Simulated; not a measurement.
**SiC (Moissanite): converging the G0W0 gap**

Wanted: a G0W0 gap for SiC (Moissanite) that is converged in bands and cutoff, or an estimate of the limit.

Program: an electronic-structure code. Level of theory: G0W0 on PBE, plane waves, PAW. Results are calculated unless marked as measured.

### Step 1. Set-up

The structure is hexagonal, space group P6_3mc (No. 186). The conventional cell has a = 3.081 Å, b = 3.081 Å, c = 15.125 Å, α = 90.00°, β = 90.00°, γ = 120.00°. Nearest to Si lie 4 C at 1.88 to 1.90 Å. Nearest to Si lie 4 C at 1.89 Å. Si has 4 C at 1.89 Å nearest. Nearest to C lie 4 Si at 1.88 to 1.89 Å. Nearest to C lie 4 Si at 1.89 Å. Nearest to C lie 4 Si at 1.89 to 1.90 Å. Farther neighbours are not listed.

The cell and positions come from the Crystallography Open Database and are kept as given unless a step says otherwise.

### Step 2. 325 empty bands, screening to 110 eV

Now the one-shot GW correction: screening in the RPA, then the self-energy of the levels asked for. This step takes hard PAW files.

The input, input.yaml:

```yaml
crystal:
  lattice:
    - [3.081, 0.0, 0.0]
    - [-1.5405, 2.6682242691, 0.0]
    - [0.0, 0.0, 15.1248]
  atoms:
    - { symbol: Si, position: [0.0, 0.0, 0.0] }
    - { symbol: Si, position: [0.0, 0.0, 0.5] }
    - { symbol: Si, position: [0.3333333333, 0.6666666667, 0.1664] }
    - { symbol: Si, position: [0.6666666667, 0.3333333333, 0.6664] }
    - { symbol: Si, position: [0.6666666667, 0.3333333333, 0.3329] }
    - { symbol: Si, position: [0.3333333333, 0.6666666667, 0.8329] }
    - { symbol: C, position: [0.3333333333, 0.6666666667, 0.0412] }
    - { symbol: C, position: [0.6666666667, 0.3333333333, 0.5412] }
    - { symbol: C, position: [0.6666666667, 0.3333333333, 0.208] }
    - { symbol: C, position: [0.3333333333, 0.6666666667, 0.708] }
    - { symbol: C, position: [0.0, 0.0, 0.3746] }
    - { symbol: C, position: [0.0, 0.0, 0.8746] }
kpoints:
  mp_grid: { grid: [6, 6, 2] }
hamiltonian:
  xc: pbe
  pseudopotentials: { kind: paw, source: dft }
scf:
  occupations: { method: fixed }
gw:
  n_empty_bands: 325
  ecut_chi: 110.0
  qp_bands: [v4, c4]
  qp_kpoints: band_edges
  screening: { model: contour_deformation }
```

The run is started by

```bash
dft run input.yaml --threads 4 --pin off --max-ram 138240MiB --backend cuda --events-out ev --progress --plain --runs-dir out --devices 1 --max-vram 26GiB
```

Numbers of over 12 decimals in the logs are rounded to 6 here.

Output:

```text
GPUs: using 1 of 1 available (devices: 1).
Engine: dft, x86_64-unknown-linux-gnu
Pseudopotentials: kind: paw
Pseudopotential: Si, paw, valence charge 4, recommended cutoff 460 eV (normal), Si.paw
Pseudopotential: C, paw, valence charge 4, recommended cutoff 820 eV (normal), C.paw
Functional definition: PBE
  parameter kappa = 0.804
  parameter beta = 0.066725
  exchange = pbe_x(kappa = kappa, mu = beta*pi^2/3)
  correlation = pbe_c(beta = beta)
device memory: the entry about to start is reckoned to put 4.8 GiB on a device that reports 44.6 GiB free (of which the cap on the GPU budget leaves the run 26.0 GiB)
GPU FFT provider: cuFFT
GPU libraries: cuBLAS 13.8.2, cuFFT 12.4.0, cuSOLVER 12.3.4
Crystal: 12 atoms, lattice volume = 124.338 Å³
Basis set: ecut = 820 eV, 6557 PW (Γ)
Bands: 36, of which v1, the nominal top of the filled ones, is band 24 counted from 1 (23 counted from 0)
Symmetry: 12 space group operations
Space group: P63mc (ITA 186), of the structure as read, at distance tolerance 5.0e-5 Å
k-points: 14 of 72
Non-local potential: Si, projectors of the file, l = 0: 2, l = 1: 3, l = 2: 1
Non-local potential: C, projectors of the file, l = 0: 2, l = 1: 2
PAW form: soft (Blöchl's): semilocal exchange-correlation on the pseudo side does not see the compensation charge
PAW one-centre angular grid: Si, 110 points (default); XC on 64 Gauss nodes
PAW one-centre angular grid: C, 110 points (default); XC on 64 Gauss nodes
Initial density: superposition of atomic densities (chi_scale 0.1, normalization cell, long waves kept (reshape's long-wave potential 0.00 eV rms))
Initial wavefunctions: pseudopotential atomic-orbital guess
GPU buffer pool allocated for 129600 grid points (all kernels)
GPU transforms: local potential and band sums: pruned to the plane-wave sphere, on 30×30×144
Functional: x = pbe(κ = 0.804, μ = 0.219515), c = pbe(β = 0.066725)
SCF iter   1: F=—  HF=-5331.561494 eV  |F-HF|=—  |Δ(HF+E_count)|=         —  Δρ=1.39e-1  dr2=2.93e1  ethr=3.10e-3  ⟨swp⟩=6.1  Hψ=2397  notcnv=0  defer=121
preconditioner: auto → none  [insulator: Δε(μ)=3.804 eV  Ē_g=12.832 eV  n_scr=10 (ndim 8)  ℏωp=23.1 eV  f_vac=0.000  ε∞_Penn≈4.2]
SCF iter   2: F=—  HF=-5322.874886 eV  |F-HF|=—  |Δ(HF+E_count)|=    8.69e0  Δρ=4.91e-2  dr2=1.88e0  ethr=3.10e-3  ⟨swp⟩=5.0  Hψ=1566  notcnv=0  defer=133
SCF iter   3: F=—  HF=-5322.414346 eV  |F-HF|=—  |Δ(HF+E_count)|=   4.61e-1  Δρ=1.96e-2  dr2=2.47e-1  ethr=3.10e-3  ⟨swp⟩=2.1  Hψ=851  notcnv=0  defer=137
SCF iter   4: F=—  HF=-5322.420417 eV  |F-HF|=—  |Δ(HF+E_count)|=   6.07e-3  Δρ=3.50e-3  dr2=6.49e-2  ethr=5.14e-4  ⟨swp⟩=2.9  Hψ=634  notcnv=0  defer=140
SCF iter   5: F=—  HF=-5322.406312 eV  |F-HF|=—  |Δ(HF+E_count)|=   1.41e-2  Δρ=9.15e-4  dr2=1.29e-3  ethr=1.35e-4  ⟨swp⟩=3.3  Hψ=668  notcnv=0  defer=140
SCF iter   6: F=—  HF=-5322.406291 eV  |F-HF|=—  |Δ(HF+E_count)|=   2.13e-5  Δρ=3.04e-4  dr2=7.64e-5  ethr=2.69e-6  ⟨swp⟩=2.1  Hψ=788  notcnv=0  defer=140
SCF iter   7: F=—  HF=-5322.406314 eV  |F-HF|=—  |Δ(HF+E_count)|=   2.30e-5  Δρ=9.57e-5  dr2=8.49e-6  ethr=1.59e-7  ⟨swp⟩=2.3  Hψ=744  notcnv=0  defer=140
SCF iter   8: F=—  HF=-5322.406315 eV  |F-HF|=—  |Δ(HF+E_count)|=   1.48e-6  Δρ=2.14e-5  dr2=8.52e-7  ethr=1.77e-8  ⟨swp⟩=2.0  Hψ=707  notcnv=0  defer=140
SCF iter   9: F=—  HF=-5322.406315 eV  |F-HF|=—  |Δ(HF+E_count)|=   5.08e-9  Δρ=1.09e-5  dr2=2.93e-7  ethr=2.08e-10  ⟨swp⟩=17.1  Hψ=3160  notcnv=0
SCF iter  10: F=-5322.406315 eV  HF=-5322.406315 eV  |F-HF|=2.15e-9  |Δ(HF+E_count)|=   4.16e-8  Δρ=3.26e-6  dr2=1.25e-8  ethr=2.08e-10  ⟨swp⟩=1.1  Hψ=1195  notcnv=0
SCF 1 converged in 10 iterations: F = -5322.406315 eV  dr2 = 1.25e-8
  greatest PAW one-centre occupation: 0.486 electrons in one spin orbital (limit 2), on the Si atom at site 5 (counted from 0), in its partial waves of l = 0
device memory: the entry about to start is reckoned to put 6.5 GiB (of the 6.6 GiB reckoned in all, the device holds 0.1 GiB already) on a device that reports 44.5 GiB free (of which the cap on the GPU budget leaves the run 25.9 GiB)
NSCF: frozen V_eff on 14 k-points
the band table was solved once the SCF had ended and its energy, with any forces and stress, was formed, with the checks that follow a solve (2272 applications of the Hamiltonian). They found nothing against the state; the energy, forces and stress were not computed again (output.eigenvalues in the input reference)
device memory: the entry about to start is reckoned to put 8.3 GiB on a device that reports 44.6 GiB free (of which the cap on the GPU budget leaves the run 26.0 GiB)
NSCF: frozen V_eff on 14 k-points
G₀W₀ screening: q 1/14
[... further progress lines ...]
SCF converged after 10 iterations
Free energy (F): -5322.406315 eV
Harris-Foulkes:  -5322.406315 eV  (|F-HF|=2.15e-9)
Internal energy: -5322.406315 eV  (E = F + TS)
E sigma→0 (E₀):  -5322.406315 eV
Fermi energy:    9.539546 eV
--- Per-component energies (eV) ---
  E_band       = 172.640144
  E_kinetic    = 898.625376
  E_local      = -665.461986  (includes V_loc(G=0)·N_el)
  E_nonlocal   = 261.471926
  E_hartree    = 191.424255
  E_xc         = -678.170607
  E_vxc        = -658.463545  (∫ρ·V_xc dr)
  E_paw        = -3623.278364  (= ΣΔE_a)
  E_vpaw       = -46.379580  (= ΣTr[D̂ρ^β])
  E_aug_tail   = -0.000031  (compensation charges beyond the density's cutoff)
  E_ewald      = -1707.016885
  E_smearing   = -0.000000  (= −TS)
  E_closure    = 0.000000  (closes the sum)
  Σ components = -5322.406315   (vs F -5322.406315, Δ=0.00e0)
--- Band table (eV; the first three rows and the last of 14) ---
  k-point 0: bands = [... 20 lower, 9.2510, 9.5038, 9.5395, 9.5395, 14.6983, 14.8687, 15.2702, 15.7784, ... 8 higher]
  k-point 1: bands = [... 20 lower, 9.4445, 9.4445, 9.4445, 9.4445, 14.7651, 14.7651, 15.5026, 15.5026, ... 8 higher]
  k-point 2: bands = [... 20 lower, 8.7487, 8.8359, 9.1992, 9.2998, 14.2537, 14.6323, 14.7270, 15.4098, ... 8 higher]
  k-point 13: bands = [... 20 lower, 6.9106, 6.9106, 7.2739, 7.2739, 13.2123, 13.2123, 13.8516, 13.8516, ... 8 higher]
--- G₀W₀: contour deformation, 6 samples at zero and on the imaginary axis and 2 off it, 72 q-points, 325 empty bands' worth ---
  eigenvalues of the whole cell's RPA ε∞ on this k-mesh (on a slab, of 1 + 4πα/V) = 6.8721, 7.0387, 7.0387; static W/v taken at q = 0 is 0.142251
  bands read: the sum over 349 bands ends inside a degenerate multiplet in 7 slots, whose members it reads at an even weight; the widest, k=1: bands 349 to 350 (counted from 1) at 1/2 each
  gw.qp_kpoints: band_edges: 10 of 14 stored k-points solved, in 1 pass; an edge of the gap read off the rows below is read off those points alone
    valence top: of the k-points left out ik 8 came nearest to being solved in a further pass, in band 24 (counted from 1, as in the quasiparticle table): it holds the edge there only if its correction is more favourable than any solved in that band by at least 0.721 eV; those differ by 0.221 eV
    conduction bottom: of the k-points left out ik 10 came nearest to being solved in a further pass, in band 25 (counted from 1, as in the quasiparticle table): it holds the edge there only if its correction is more favourable than any solved in that band by at least 1.084 eV; those differ by 0.279 eV
    ik  band        ε_KS         Σx   Σc(E_QP)       V_xc       Z   E_QP_lin       E_QP  E_QP is
     0    21      9.2510   -18.3309     2.2410   -15.6678  0.7891     8.8276     8.8289  root
     0    22      9.5038   -18.1628     2.0877   -15.6978  0.7909     9.1256     9.1265  root
     0    23      9.5395   -18.2666     2.1590   -15.7240  0.7903     9.1549     9.1559  root
     0    24      9.5395   -18.2666     2.1590   -15.7240  0.7903     9.1549     9.1559  root
     0    25     14.6983    -9.0638    -4.7464   -14.4573  0.8024    15.3488    15.3454  root
     0    26     14.8687    -8.9781    -4.7937   -14.4130  0.8012    15.5134    15.5100  root
     0    27     15.2702    -8.9598    -4.8687   -14.4751  0.7991    15.9205    15.9168  root
     0    28     15.7784    -8.8459    -5.0167   -14.5044  0.7938    16.4241    16.4201  root
     1    21      9.4445   -18.2833     2.1839   -15.7034  0.7899     9.0473     9.0484  root
     1    22      9.4445   -18.2833     2.1839   -15.7034  0.7899     9.0473     9.0484  root
     1    23      9.4445   -18.2833     2.1839   -15.7034  0.7899     9.0473     9.0484  root
     1    24      9.4445   -18.2833     2.1839   -15.7034  0.7899     9.0473     9.0484  root
     1    25     14.7651    -9.0344    -4.7631   -14.4429  0.8020    15.4139    15.4105  root
     1    26     14.7651    -9.0344    -4.7631   -14.4429  0.8020    15.4139    15.4105  root
     1    27     15.5026    -8.8722    -4.9307   -14.4468  0.7972    16.1504    16.1465  root
     1    28     15.5026    -8.8722    -4.9307   -14.4468  0.7972    16.1504    16.1465  root
     2    21      8.7487   -18.3761     2.3539   -15.5490  0.7873     8.2737     8.2755  root
     2    22      8.8359   -18.3668     2.3475   -15.5461  0.7876     8.3609     8.3627  root
     2    23      9.1992   -18.2103     2.1593   -15.6370  0.7897     8.7839     8.7851  root
     2    24      9.2998   -18.4127     2.2247   -15.7743  0.7894     8.8848     8.8860  root
     2    25     14.2537    -7.3127    -4.6533   -12.4913  0.8076    14.7812    14.7790  root
     2    26     14.6323    -7.3378    -4.7376   -12.6202  0.8045    15.1797    15.1771  root
     2    27     14.7270    -7.6119    -4.7249   -12.8938  0.8061    15.2866    15.2840  root
     2    28     15.4098    -7.4918    -4.8923   -12.9774  0.8002    16.0065    16.0031  root
[...]
13    21      6.9106   -18.1073     2.7493   -14.7194  0.7765     6.2682     6.2721  root
    13    22      6.9106   -18.1073     2.7493   -14.7194  0.7765     6.2682     6.2721  root
    13    23      7.2739   -18.2095     2.6449   -14.9597  0.7799     6.6655     6.6690  root
    13    24      7.2739   -18.2095     2.6449   -14.9597  0.7799     6.6655     6.6690  root
    13    25     13.2123    -6.9445    -4.2725   -11.6668  0.8125    13.6636    13.6622  root
    13    26     13.2123    -6.9445    -4.2725   -11.6668  0.8125    13.6636    13.6622  root
    13    27     13.8516    -7.2419    -4.4603   -12.2275  0.8075    14.3791    14.3769  root
    13    28     13.8516    -7.2419    -4.4603   -12.2275  0.8075    14.3791    14.3769  root
```

Elapsed: 21 s, on 1 × NVIDIA H100 80GB HBM3 (shared by 3 runs) with 4 threads of AMD EPYC 7R13 (Zen 3), shared host; peak memory 2 GiB; 45 s of CPU time.

In the SCF lines HF is the Harris–Foulkes energy and dr2 the Hartree energy of the density residual, in eV; the loop may stop once dr2 is under the threshold and the program's other checks hold. Hψ counts applications of the Hamiltonian.

Numbers from this step:

- bands summed: 349
- RPA ε∞ on this mesh (eigenvalues): 6.872, 7.039, 7.039
- plane waves in the screening matrix: 343
- q-points in the mesh: 72
- G0W0 gap on the mesh: 2.765 eV
- k of the valence top: 0, 0, 0
- k of the conduction bottom: 0, -0.5, 0
- starting gap on the mesh: 2.013 eV
- Z at the valence top: 0.7903
- Z at the conduction bottom: 0.8149
- least direct G0W0 gap on the computed points: 4.001 eV

The gap on the mesh goes from 2.01 eV to 2.76 eV, a correction of +0.75 eV. Between the two edge states, bare exchange in place of the xc potential would open the gap by 6.82 eV, and correlation takes back 6.07 eV.

### Step 3. 739 empty bands, screening to 190 eV

Bands and screening cutoff are moved together, since each hides the error of the other.

input.yaml: that of step 2 with these lines changed.

```diff
@@ -26,4 +26,4 @@
 gw:
-  n_empty_bands: 325
-  ecut_chi: 110.0
+  n_empty_bands: 739
+  ecut_chi: 190.0
   qp_bands: [v4, c4]
```

Output:

```text
GPUs: using 1 of 1 available (devices: 1).
[...]
GPU FFT provider: cuFFT
GPU libraries: cuBLAS 13.8.2, cuFFT 12.4.0, cuSOLVER 12.3.4
Crystal: 12 atoms, lattice volume = 124.338 Å³
Basis set: ecut = 820 eV, 6557 PW (Γ)
Bands: 36, of which v1, the nominal top of the filled ones, is band 24 counted from 1 (23 counted from 0)
Symmetry: 12 space group operations
[...]
k-points: 14 of 72
[...]
GPU buffer pool allocated for 129600 grid points (all kernels)
[...]
SCF iter   1: F=—  HF=-5331.561494 eV  |F-HF|=—  |Δ(HF+E_count)|=         —  Δρ=1.39e-1  dr2=2.93e1  ethr=3.10e-3  ⟨swp⟩=6.1  Hψ=2397  notcnv=0  defer=121
[...]
SCF iter  10: F=-5322.406315 eV  HF=-5322.406315 eV  |F-HF|=2.15e-9  |Δ(HF+E_count)|=   4.16e-8  Δρ=3.26e-6  dr2=1.25e-8  ethr=2.08e-10  ⟨swp⟩=1.1  Hψ=1195  notcnv=0
SCF 1 converged in 10 iterations: F = -5322.406315 eV  dr2 = 1.25e-8
[...]
NSCF: frozen V_eff on 14 k-points
[...]
G₀W₀ screening: q 1/14
[... further progress lines ...]
SCF converged after 10 iterations
Free energy (F): -5322.406315 eV
[...]
Internal energy: -5322.406315 eV  (E = F + TS)
E sigma→0 (E₀):  -5322.406315 eV
Fermi energy:    9.539546 eV
[...]
--- Band table (eV; the first three rows and the last of 14) ---
  k-point 0: bands = [... 20 lower, 9.2510, 9.5038, 9.5395, 9.5395, 14.6983, 14.8687, 15.2702, 15.7784, ... 8 higher]
  k-point 1: bands = [... 20 lower, 9.4445, 9.4445, 9.4445, 9.4445, 14.7651, 14.7651, 15.5026, 15.5026, ... 8 higher]
  k-point 2: bands = [... 20 lower, 8.7487, 8.8359, 9.1992, 9.2998, 14.2537, 14.6323, 14.7270, 15.4098, ... 8 higher]
  k-point 13: bands = [... 20 lower, 6.9106, 6.9106, 7.2739, 7.2739, 13.2123, 13.2123, 13.8516, 13.8516, ... 8 higher]
[...]
0    21      9.2510   -18.3309     1.9555   -15.6678  0.7870     8.5396     8.5433  root
     0    22      9.5038   -18.1628     1.7946   -15.6978  0.7886     8.8303     8.8334  root
     0    23      9.5395   -18.2666     1.8649   -15.7240  0.7880     8.8585     8.8618  root
     0    24      9.5395   -18.2666     1.8649   -15.7240  0.7880     8.8585     8.8618  root
     0    25     14.6983    -9.0638    -4.9443   -14.4573  0.8012    15.1492    15.1475  root
     0    26     14.8687    -8.9781    -4.9895   -14.4130  0.8000    15.3158    15.3142  root
     0    27     15.2702    -8.9598    -5.0691   -14.4751  0.7977    15.7181    15.7164  root
     0    28     15.7784    -8.8459    -5.2177   -14.5044  0.7927    16.2209    16.2191  root
[...]
13    25     13.2123    -6.9445    -4.4209   -11.6668  0.8117    13.5144    13.5137  root
    13    26     13.2123    -6.9445    -4.4209   -11.6668  0.8117    13.5144    13.5137  root
    13    27     13.8516    -7.2419    -4.6240   -12.2275  0.8065    14.2142    14.2132  root
    13    28     13.8516    -7.2419    -4.6240   -12.2275  0.8065    14.2142    14.2132  root
```

Wall time 49 s (1 × NVIDIA H100 80GB HBM3 (shared by 3 runs) with 4 threads); peak memory 3.8 GiB; 85 s of CPU time.

Numbers from this step:

```yaml
bands_summed: 763
rpa_eps_infinity_on_this_mesh_eigenvalues: 6.865, 7.031, 7.031
plane_waves_in_the_screening_matrix: 747
q_points_in_the_mesh: 72
g0w0_gap_on_the_mesh: 2.912 eV
k_of_the_valence_top: 0, 0, 0
k_of_the_conduction_bottom: 0, -0.5, 0
starting_gap_on_the_mesh: 2.013 eV
z_at_the_valence_top: 0.7880
z_at_the_conduction_bottom: 0.8141
least_direct_g0w0_gap_on_the_computed_points: 4.123 eV
```

Against the run with 6×6×2 mesh, 325 empty bands, screening to 110 eV, hard PAW files, the gap moves by +0.15 eV.

(Part 1 of 2 ends here.)

[Paths, hosts, dates, memory and timing lines, banners, echoed tables and standing remarks are left out of the program output.]

[Logs are printed without paths, hosts, clocks, repeated set-up lines and the standing remarks that a program may print on its own settings, such as how far it seeks lower states.]

[Runs of the session that timed out or met a known fault of the program may be left out.]

[Cells called generated may have been cut or substituted from an entry of the Crystallography Open Database or the Materials Project.]

[Hosts, paths, dates, database ids (printed as entryN), source tags and the programs' standing remarks are cut or masked in the printed files.]
